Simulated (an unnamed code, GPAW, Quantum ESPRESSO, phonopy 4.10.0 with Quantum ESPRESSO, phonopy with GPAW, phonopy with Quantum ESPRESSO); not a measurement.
## RbZnI3 (Pm-3m): zone-centre modes from displaced atoms

Aim: the zone-centre modes of RbZnI3 (Pm-3m) from the forces on displaced atoms, in more than one program.

Calculated with Quantum ESPRESSO 7.5; DFT LDA, scalar-relativistic, plane waves, JTH PAW pseudopotentials (first level).

The structure was built from a prototype and need not be the compound's stable phase.

## 1. The starting structure

The structure is cubic, space group Pm-3m (No. 221). Conventional cell: a = 5.762 Å, b = 5.762 Å, c = 5.762 Å, α = 90.00°, β = 90.00°, γ = 90.00°. Nearest to Rb lie 12 I at 4.07 Å. Nearest to Zn lie 6 I at 2.88 Å. Nearest to I lie 2 Zn at 2.88 Å and 4 Rb at 4.07 Å. Farther neighbours and most contacts between anions are not listed.

## 2. A probe with smearing

A cheap run with smearing and empty bands tells whether the crystal has a gap, which sets the smearing width and the k meshes later on.

This step: DFT LDA, scalar-relativistic, plane waves, PAW; PAW set soft_1 (unnamed code).

input.yaml reads:

```yaml
crystal:
  lattice:
    - [5.7624, 0.0, 0.0]
    - [0.0, 5.7624, 0.0]
    - [0.0, 0.0, 5.7624]
  atoms:
    - { symbol: Rb, position: [0.0, 0.0, 0.0] }
    - { symbol: Zn, position: [0.5, 0.5, 0.5] }
    - { symbol: I, position: [0.5, 0.5, 0.0] }
    - { symbol: I, position: [0.5, 0.0, 0.5] }
    - { symbol: I, position: [0.0, 0.5, 0.5] }
kpoints:
  mp_grid: { grid: [4, 4, 4] }
hamiltonian:
  xc: lda
  pseudopotentials: { kind: paw, paw: { folder: soft_1 }, xc_functional: pbe }
scf:
  occupations: { method: gaussian, width: 0.1 }
output:
  forces: true
  stress: true
  eigenvalues: true
```

On the command line:

```sh
$ dft run input.yaml --threads 4 --pin off --max-ram 9216MiB --backend cpu --events-out ev --progress --plain --runs-dir out
```

Numbers of over 12 decimals in the logs are rounded to 6 here.

Log:

```text
Engine: dft, x86_64-unknown-linux-gnu
Pseudopotentials: kind: paw
Pseudopotential: Rb, paw, valence charge 9, recommended cutoff 420 eV (normal), soft_1/Rb.paw
Pseudopotential: Zn, paw, valence charge 12, recommended cutoff 420 eV (normal), soft_1/Zn.paw
Pseudopotential: I, paw, valence charge 17, recommended cutoff 420 eV (normal), soft_1/I.paw
Functional definition: SPW92
  exchange = slater_x
  correlation = pw_c
Crystal: 5 atoms, lattice volume = 191.342 Å³
Basis set: ecut = 420 eV, 3743 PW (Γ)
Bands: 44, of which v1, the nominal top of the filled ones, is band 36 counted from 1 (35 counted from 0)
Symmetry: 48 space group operations
Space group: Pm-3m (ITA 221), of the structure as read, at distance tolerance 5.8e-5 Å
k-points: 10 of 64
Non-local potential: Rb, projectors of the file, l = 0: 3, l = 1: 2, l = 2: 2
Non-local potential: Zn, projectors of the file, l = 0: 2, l = 1: 2, l = 2: 3, l = 3: 1
[...]
--- Forces (eV/Å), atoms counted from 1 ---
  atom   1  Rb    -0.00000000     0.00000000     0.00000000
  atom   2  Zn     0.00000000     0.00000000     0.00000000
  atom   3  I      0.00000000    -0.00000000     0.00000000
  atom   4  I      0.00000000    -0.00000000     0.00000000
  atom   5  I      0.00000000    -0.00000000    -0.00000000
  max |Σ_I F_I| component: 9.53e-29 eV/Å
--- Stress (GPa, compression-positive) ---
       -2.512397       0.000000       0.000000
        0.000000      -2.512397       0.000000
        0.000000       0.000000      -2.512397
  P = ⅓ Tr σ = -2.5124 GPa (-25.124 kbar)
--- Band table (eV; the first three rows and the last of 10) ---
  k-point 0: bands = [... 32 lower, 3.5779, 3.5779, 3.9540, 3.9540, 3.9540, 7.7555, 9.0813, 9.0813, ... 1 higher]
  k-point 1: bands = [... 32 lower, 3.4211, 3.4240, 3.8297, 3.8297, 4.9898, 8.5215, 9.4467, 9.7803, ... 1 higher]
  k-point 2: bands = [... 32 lower, 3.2117, 3.2853, 3.7549, 3.7549, 6.4767, 8.9129, 9.6128, 10.5190, ... 1 higher]
  k-point 9: bands = [... 32 lower, 4.0559, 4.4646, 4.4646, 4.4646, 8.2658, 8.2840, 8.2840, 8.2840, ... 1 higher]
[key lines of the parts left out:]
SCF converged after 9 iterations
Free energy (F): -28488.701350 eV
Fermi energy:    4.549256 eV
```

Wall time 1.2 s (4 threads of Intel Xeon Platinum 8375C at 2.90GHz (Ice Lake), shared host); peak memory 0.55 GiB.

Numbers from this step:

```yaml
pressure: -2.512 GPa
volume_per_atom: 38.27 Å³
gap_on_the_k_mesh: 0 eV
```

No gap opens on this mesh, so smearing is kept; the start stands at -2.5 GPa.

## 3. The level's own cell, Quantum ESPRESSO LDA

A level has its own equilibrium cell, which is sought here; levels that aren't relaxed below take the first one's cell. Plane waves with JTH PAW potentials: the basis doesn't move with the atoms and converges with the cutoff.

This step: DFT LDA, scalar-relativistic, plane waves, JTH PAW pseudopotentials (Quantum ESPRESSO 7.5).

relax.py reads:

```python
import os
import numpy as np
from ase.io import read, write
from ase.calculators.espresso import Espresso, EspressoProfile
from ase.constraints import FixSymmetry
from ase.optimize import BFGS
from ase.filters import FrechetCellFilter

def calculator(label):
    return Espresso(profile=EspressoProfile(command='mpirun -n 4 pw.x -nk 4', pseudo_dir=os.path.abspath('pseudo')), directory=label,
                    pseudopotentials={'Rb': 'Rb.upf', 'Zn': 'Zn.upf', 'I': 'I.upf'}, kpts=(6, 6, 6),
                    input_data=dict(ecutwfc=68.0, ecutrho=340.0, occupations='smearing', smearing='fd', degauss=0.00735, conv_thr=1e-10,
                                    mixing_beta=0.7, electron_maxstep=200, tprnfor=True, tstress=True))

atoms = read('POSCAR')
atoms.set_constraint(FixSymmetry(atoms, symprec=1e-3))
atoms.calc = calculator('relax')
opt = BFGS(FrechetCellFilter(atoms), trajectory='relax.traj')
if not opt.run(fmax=0.002, steps=80):
    raise RuntimeError('relaxation not converged')
print('cell', atoms.cell.cellpar().round(4), 'volume per atom', round(atoms.get_volume() / len(atoms), 4))
```

POSCAR reads:

```
Rb Zn I 
 1.0000000000000000
     5.7624000000000004    0.0000000000000000    0.0000000000000000
     0.0000000000000000    5.7624000000000004    0.0000000000000000
     0.0000000000000000    0.0000000000000000    5.7624000000000004
 Rb  Zn  I  
   1   1   3
Direct
  0.0000000000000000  0.0000000000000000  0.0000000000000000
  0.5000000000000000  0.5000000000000000  0.5000000000000000
  0.5000000000000000  0.5000000000000000  0.0000000000000000
  0.5000000000000000  0.0000000000000000  0.5000000000000000
  0.0000000000000000  0.5000000000000000  0.5000000000000000
```

On the command line:

```sh
$ python relax.py
```

Log:

```text
[clock times left out]
Step          Energy          fmax
BFGS:    0   -21405.153417        0.586146
BFGS:    1   -21405.167816        0.563526
BFGS:    2   -21405.319649        0.095223
BFGS:    3   -21405.323181        0.015964
BFGS:    4   -21405.323264        0.000850
cell [ 5.5546  5.5546  5.5546 90.     90.     90.    ] volume per atom 34.2764
```

Relaxation path:

| step | energy less that of the first step (eV) | volume (Å³) |
| --- | --- | --- |
| 1 | 0.0000 | 191.34 |
| 2 | -0.0144 | 190.38 |
| 3 | -0.1662 | 168.85 |
| 4 | -0.1698 | 171.81 |
| 5 | -0.1698 | 171.38 |

| conventional cell, symmetrised | before | after | change |
| --- | --- | --- | --- |
| a (Å) | 5.762 | 5.555 | -3.6 % |
| b (Å) | 5.762 | 5.555 | -3.6 % |
| c (Å) | 5.762 | 5.555 | -3.6 % |
| volume (Å³/atom) | 38.27 | 34.28 | -10.4 % |

The relaxed structure:

```
CELL_PARAMETERS angstrom
5.55463 0.00000 0.00000
0.00000 5.55463 0.00000
0.00000 0.00000 5.55463
ATOMIC_POSITIONS crystal
Rb 0.00000 0.00000 0.00000
Zn 0.50000 0.50000 0.50000
I 0.50000 0.50000 0.00000
I 0.50000 0.00000 0.50000
I 0.00000 0.50000 0.50000
```

Worked out from the results:

```yaml
volume_per_atom: 34.28 Å³
```

The cutoff is raised for this step, since the stress converges more slowly than the forces and a low one would shrink the cell.

## 4. Displaced cells, Quantum ESPRESSO LDA (own cell)

At the zone centre all cells move alike, so single atoms of the unit cell are moved, by 0.01 Å along the few directions that symmetry leaves unlike.

forces.py reads:

```python
import os
import numpy as np
from ase.io import read, write
from ase.calculators.espresso import Espresso, EspressoProfile
from glob import glob

def calculator(label):
    return Espresso(profile=EspressoProfile(command='mpirun -n 4 pw.x -nk 4', pseudo_dir=os.path.abspath('pseudo')), directory=label,
                    pseudopotentials={'Rb': 'Rb.upf', 'Zn': 'Zn.upf', 'I': 'I.upf'}, kpts=(6, 6, 6),
                    input_data=dict(ecutwfc=50.0, ecutrho=250.0, occupations='smearing', smearing='fd', degauss=0.00735, conv_thr=1e-10,
                                    mixing_beta=0.7, electron_maxstep=200, tprnfor=True, tstress=False))

forces = []
for name in sorted(glob('POSCAR-*')):
    atoms = read(name, format='vasp')
    atoms.calc = calculator(name.replace('POSCAR', 'disp'))
    forces.append(atoms.get_forces())
    print(name, 'energy', round(atoms.get_potential_energy(), 6), 'eV  largest force', round(float(abs(forces[-1]).max()), 5), 'eV/A', flush=True)
np.save('forces.npy', np.array(forces))
```

POSCAR reads:

```
Rb Zn I 
 1.0000000000000000
     5.5546266000000024    0.0000000000000000    0.0000000000000000
     0.0000000000000000    5.5546266000000024    0.0000000000000000
     0.0000000000000000    0.0000000000000000    5.5546266000000024
 Rb  Zn  I  
   1   1   3
Direct
  0.0000000000000000  0.0000000000000000  0.0000000000000000
  0.4999999999999999  0.4999999999999999  0.4999999999999999
  0.4999999999999999  0.4999999999999999  0.0000000000000000
  0.4999999999999999  0.0000000000000000  0.4999999999999999
  0.0000000000000000  0.4999999999999999  0.4999999999999999
```

displace.py reads:

```python
import phonopy
from phonopy.interface.calculator import read_crystal_structure, write_supercells_with_displacements

cell, info = read_crystal_structure('POSCAR', interface_mode='vasp')
ph = phonopy.Phonopy(cell, supercell_matrix=[1, 1, 1], primitive_matrix='P')
ph.generate_displacements(distance=0.01)
write_supercells_with_displacements('vasp', ph.supercell, ph.supercells_with_displacements)
ph.save('phonopy_disp.yaml')
print(len(ph.supercells_with_displacements), 'displaced supercells of', len(ph.supercell), 'atoms')
```

On the command line:

```sh
$ python displace.py
$ python forces.py
```

Log:

```text
POSCAR-001 energy -21405.319127 eV  largest force 0.00412 eV/A
POSCAR-002 energy -21405.319123 eV  largest force 0.01507 eV/A
POSCAR-003 energy -21405.319037 eV  largest force 0.02656 eV/A
```

The largest force components lie between 0.0041 and 0.027 eV/Å; forces this small want a tight SCF. The forces are taken at 50 Ry, well under the cutoff of the relaxation, so they carry a larger basis error.

## 5. Force constants by phonopy, Quantum ESPRESSO LDA (own cell)

Forces over shifts give the constants, symmetry fills in the rest, and the drift of the forces is removed so that the acoustic modes vanish at Γ.

phonons.py reads:

```python
import numpy as np
import phonopy

ph = phonopy.load('phonopy_disp.yaml', produce_fc=False, is_nac=False)
f = np.load('forces.npy')
ph.forces = f - f.mean(axis=1, keepdims=True)
ph.produce_force_constants()
ph.symmetrize_force_constants()
ph.run_qpoints([[0, 0, 0]])
print('THz', np.round(ph.qpoints.frequencies[0], 3))
ph.set_irreps([0, 0, 0], degeneracy_tolerance=0.05)
ph.show_irreps()
```

On the command line:

```sh
$ python phonons.py
```

Log:

```text
THz [-0.653 -0.653 -0.653 -0.     0.     0.     0.988  0.988  0.988  1.19
  1.19   1.19   3.293  3.293  3.293]

-------------------------------
  Irreducible representations
-------------------------------
q-point: [0. 0. 0.]
Point group: m-3m
Point group at q-point: m-3m

Original rotation matrices:

     1         2         3         4         5         6
 --------  --------  --------  --------  --------  --------
  1  0  0  -1  0  0   0 -1  0   0  1  0  -1  0  0   1  0  0
  0  1  0   0 -1  0   1  0  0  -1  0  0   0 -1  0   0  1  0
  0  0  1   0  0 -1   0  0  1   0  0 -1   0  0  1   0  0 -1

     7         8         9        10        11        12
 --------  --------  --------  --------  --------  --------
  0  1  0   0 -1  0   1  0  0  -1  0  0   0 -1  0   0  1  0
 -1  0  0   1  0  0   0 -1  0   0  1  0  -1  0  0   1  0  0
  0  0  1   0  0 -1   0  0 -1   0  0  1   0  0 -1   0  0  1

    13        14        15        16        17        18
 --------  --------  --------  --------  --------  --------
 -1  0  0   1  0  0   0  1  0   0 -1  0   0  0  1   0  0 -1
  0  1  0   0 -1  0   1  0  0  -1  0  0   1  0  0  -1  0  0
  0  0 -1   0  0  1   0  0 -1   0  0  1   0  1  0   0 -1  0

    19        20        21        22        23        24
 --------  --------  --------  --------  --------  --------
  0  0  1   0  0 -1   0  0  1   0  0 -1   0  0  1   0  0 -1
  0 -1  0   0  1  0  -1  0  0   1  0  0   0  1  0   0 -1  0
  1  0  0  -1  0  0   0 -1  0   0  1  0  -1  0  0   1  0  0

    25        26        27        28        29        30
 --------  --------  --------  --------  --------  --------
  0  0 -1   0  0  1   0  0 -1   0  0  1   0  0 -1   0  0  1
  1  0  0  -1  0  0   0 -1  0   0  1  0  -1  0  0   1  0  0
  0 -1  0   0  1  0  -1  0  0   1  0  0   0  1  0   0 -1  0

    31        32        33        34        35        36
 --------  --------  --------  --------  --------  --------
  0  0 -1   0  0  1   0  1  0   0 -1  0   1  0  0  -1  0  0
[...]
37        38        39        40        41        42
 --------  --------  --------  --------  --------  --------
[...]
43        44        45        46        47        48
 --------  --------  --------  --------  --------  --------
[...]
Transformation matrix:

 1.000  0.000  0.000
 0.000  1.000  0.000
 0.000  0.000  1.000

Rotation matrices after transformation matrix:

     E         i        C4        S4       C4^2       sgh
 --------  --------  --------  --------  --------  --------
[...]
C4        S4       C4^2       sgh       C2        sgd
 --------  --------  --------  --------  --------  --------
[...]
C4^2       sgh       C2        sgd       C3        S6
 --------  --------  --------  --------  --------  --------
[...]
C2        sgd       C3        S6        C4        S4
 --------  --------  --------  --------  --------  --------
[...]
C3        S6        C2        sgd       C3        S6
 --------  --------  --------  --------  --------  --------
[...]
C4        S4        C3        S6        C4        S4
 --------  --------  --------  --------  --------  --------
[...]
0  1  0   0 -1  0   0  0  1   0  0 -1   0  0  1   0  0 -1
  1  0  0  -1  0  0   1  0  0  -1  0  0   0 -1  0   0  1  0

    C3        S6        C2        sgd       C3        S6
 --------  --------  --------  --------  --------  --------
  0 -1  0   0  1  0  -1  0  0   1  0  0   0 -1  0   0  1  0
  0  0  1   0  0 -1   0  0  1   0  0 -1   0  0 -1   0  0  1
 -1  0  0   1  0  0   0  1  0   0 -1  0   1  0  0  -1  0  0

    C2        sgd       C3        S6        C4        S4
 --------  --------  --------  --------  --------  --------
 -1  0  0   1  0  0   0  1  0   0 -1  0   1  0  0  -1  0  0
  0  0 -1   0  0  1   0  0 -1   0  0  1   0  0 -1   0  0  1
  0 -1  0   0  1  0  -1  0  0   1  0  0   0  1  0   0 -1  0

Character table:

  1 (  -0.653): T1u
    ( 3,   0.0) ( 3, 180.0) ( 1,   0.0) ( 1, 180.0) ( 1, 180.0) ( 1,   0.0)
    ( 1,   0.0) ( 1, 180.0) ( 1, 180.0) ( 1,   0.0) ( 1, 180.0) ( 1,   0.0)
    ( 1, 180.0) ( 1,   0.0) ( 1, 180.0) ( 1,   0.0) ( 0,   0.0) ( 0,   0.0)
    ( 1, 180.0) ( 1,   0.0) ( 0,   0.0) ( 0,   0.0) ( 1,   0.0) ( 1, 180.0)
    ( 0,   0.0) ( 0,   0.0) ( 1, 180.0) ( 1,   0.0) ( 0,   0.0) ( 0,   0.0)
    ( 1,   0.0) ( 1, 180.0) ( 0,   0.0) ( 0,   0.0) ( 1,   0.0) ( 1, 180.0)
    ( 0,   0.0) ( 0,   0.0) ( 1, 180.0) ( 1,   0.0) ( 0,   0.0) ( 0,   0.0)
    ( 1, 180.0) ( 1,   0.0) ( 0,   0.0) ( 0,   0.0) ( 1,   0.0) ( 1, 180.0)

  4 (  -0.000): T1u
    ( 3,   0.0) ( 3, 180.0) ( 1,   0.0) ( 1, 180.0) ( 1, 180.0) ( 1,   0.0)
    ( 1,   0.0) ( 1, 180.0) ( 1, 180.0) ( 1,   0.0) ( 1, 180.0) ( 1,   0.0)
    ( 1, 180.0) ( 1,   0.0) ( 1, 180.0) ( 1,   0.0) ( 0,   0.0) ( 0,   0.0)
    ( 1, 180.0) ( 1,   0.0) ( 0,   0.0) ( 0,   0.0) ( 1,   0.0) ( 1, 180.0)
    ( 0,   0.0) ( 0,   0.0) ( 1, 180.0) ( 1,   0.0) ( 0,   0.0) ( 0,   0.0)
    ( 1,   0.0) ( 1, 180.0) ( 0,   0.0) ( 0,   0.0) ( 1,   0.0) ( 1, 180.0)
    ( 0,   0.0) ( 0,   0.0) ( 1, 180.0) ( 1,   0.0) ( 0,   0.0) ( 0,   0.0)
    ( 1, 180.0) ( 1,   0.0) ( 0,   0.0) ( 0,   0.0) ( 1,   0.0) ( 1, 180.0)

  7 (   0.988): T2u
[...]
10 (   1.190): T1u
[...]
13 (   3.293): T1u
    ( 3,   0.0) ( 3, 180.0) ( 1,   0.0) ( 1, 180.0) ( 1, 180.0) ( 1,   0.0)
    ( 1,   0.0) ( 1, 180.0) ( 1, 180.0) ( 1,   0.0) ( 1, 180.0) ( 1,   0.0)
    ( 1, 180.0) ( 1,   0.0) ( 1, 180.0) ( 1,   0.0) ( 0,   0.0) ( 0,   0.0)
    ( 1, 180.0) ( 1,   0.0) ( 0,   0.0) ( 0,   0.0) ( 1,   0.0) ( 1, 180.0)
    ( 0,   0.0) ( 0,   0.0) ( 1, 180.0) ( 1,   0.0) ( 0,   0.0) ( 0,   0.0)
    ( 1,   0.0) ( 1, 180.0) ( 0,   0.0) ( 0,   0.0) ( 1,   0.0) ( 1, 180.0)
    ( 0,   0.0) ( 0,   0.0) ( 1, 180.0) ( 1,   0.0) ( 0,   0.0) ( 0,   0.0)
    ( 1, 180.0) ( 1,   0.0) ( 0,   0.0) ( 0,   0.0) ( 1,   0.0) ( 1, 180.0)
```

Worked out from the results:

| Quantity | Value |
| --- | --- |
| highest optical zone-centre mode (no LO-TO term) | 109.8 cm⁻¹ |
| lowest optical zone-centre mode | -21.77 cm⁻¹ |

No LO-TO term; unit eigenvectors of the mass-weighted matrix. The modes at Γ (shares of kinetic energy by element, %) (negative means imaginary):

| mode | frequency (cm⁻¹) | symmetry | Rb % | Zn % | I % |
| --- | --- | --- | --- | --- | --- |
| 1 | -21.8 | T1u | 1 | 67 | 32 |
| 2 | -21.8 | T1u | 1 | 67 | 32 |
| 3 | -21.8 | T1u | 1 | 67 | 32 |
| 4 | 0.0 | T1u | 16 | 12 | 72 |
| 5 | 0.0 | T1u | 16 | 12 | 72 |
| 6 | 0.0 | T1u | 16 | 12 | 72 |
| 7 | 33.0 | T2u | 0 | 0 | 100 |
| 8 | 33.0 | T2u | 0 | 0 | 100 |
| 9 | 33.0 | T2u | 0 | 0 | 100 |
| 10 | 39.7 | T1u | 83 | 0 | 17 |
| 11 | 39.7 | T1u | 83 | 0 | 17 |
| 12 | 39.7 | T1u | 83 | 0 | 17 |
| 13 | 109.8 | T1u | 0 | 20 | 80 |
| 14 | 109.8 | T1u | 0 | 20 | 80 |
| 15 | 109.8 | T1u | 0 | 20 | 80 |

Displacements in mode 1 (-21.8 cm⁻¹), the largest set to 1:
```
Rb1  0.00 -0.11  0.10
Zn2 -0.01  1.00 -0.85
I3   0.00 -0.32 -0.17
I4   0.00  0.20  0.27
I5   0.00 -0.32  0.27
```

Displacements in mode 14 (109.8 cm⁻¹), the largest set to 1:
```
Rb1  0.00  0.00  0.05
Zn2  0.00  0.03 -0.77
I3   0.00  0.01  1.00
I4   0.00 -0.04 -0.32
I5   0.00  0.01 -0.32
```

The lowest optical mode at Γ is imaginary, 22i cm⁻¹.

## 6. The level's own cell, GPAW LDA

A level has its own equilibrium cell, which is sought here; levels that aren't relaxed below take the first one's cell. Plane waves don't move with the atoms and converge with the cutoff; the PAW setups add fixed atomic parts.

This step: DFT LDA, scalar-relativistic, plane waves, GPAW PAW setups (GPAW 26.7.0).

relax.py reads:

```python
import os
import numpy as np
from ase.io import read, write
from gpaw import GPAW, PW, FermiDirac
from ase.constraints import FixSymmetry
from ase.optimize import BFGS
from ase.filters import FrechetCellFilter

def calculator(label):
    return GPAW(mode=PW(650), xc='LDA', kpts={'size': (6, 6, 6), 'gamma': True}, occupations=FermiDirac(0.1),
                convergence={'forces': 1e-4, 'density': 1e-7}, maxiter=200, txt=label + '.txt')

atoms = read('POSCAR')
atoms.set_constraint(FixSymmetry(atoms, symprec=1e-3))
atoms.calc = calculator('relax')
opt = BFGS(FrechetCellFilter(atoms), trajectory='relax.traj')
if not opt.run(fmax=0.002, steps=80):
    raise RuntimeError('relaxation not converged')
print('cell', atoms.cell.cellpar().round(4), 'volume per atom', round(atoms.get_volume() / len(atoms), 4))
```

POSCAR is that of step 4.

On the command line:

```sh
$ mpirun -n 4 gpaw python relax.py
```

Log:

```text
[clock times left out]
Step          Energy          fmax
BFGS:    0      -13.064831        0.004213
BFGS:    1      -13.064831        0.003985
BFGS:    2      -13.064831        0.000040
cell [ 5.5534  5.5534  5.5534 90.     90.     90.    ] volume per atom 34.2535
cell [ 5.5534  5.5534  5.5534 90.     90.     90.    ] volume per atom 34.2535
cell [ 5.5534  5.5534  5.5534 90.     90.     90.    ] volume per atom 34.2535
cell [ 5.5534  5.5534  5.5534 90.     90.     90.    ] volume per atom 34.2535
```

Little changed from the start: no atom moved by 0.005 Å and no cell edge by 0.1 %.

Worked out from the results:

| Quantity | Value |
| --- | --- |
| volume per atom | 34.25 Å³ |

Its volume is 0.1 % below that of the first level. The cutoff is raised for this step, since the stress converges more slowly than the forces and a low one would shrink the cell.

[end of part 1 of 2]

[Host names and launcher messages were left out of these logs when they were recorded.]

[Logs are printed without paths, hosts, clocks, repeated set-up lines and the standing remarks that a program may print on its own settings, such as how far it seeks lower states.]

[Hosts, paths, dates, database ids (printed as entryN), source tags and the programs' standing remarks are cut or masked in the printed files.]
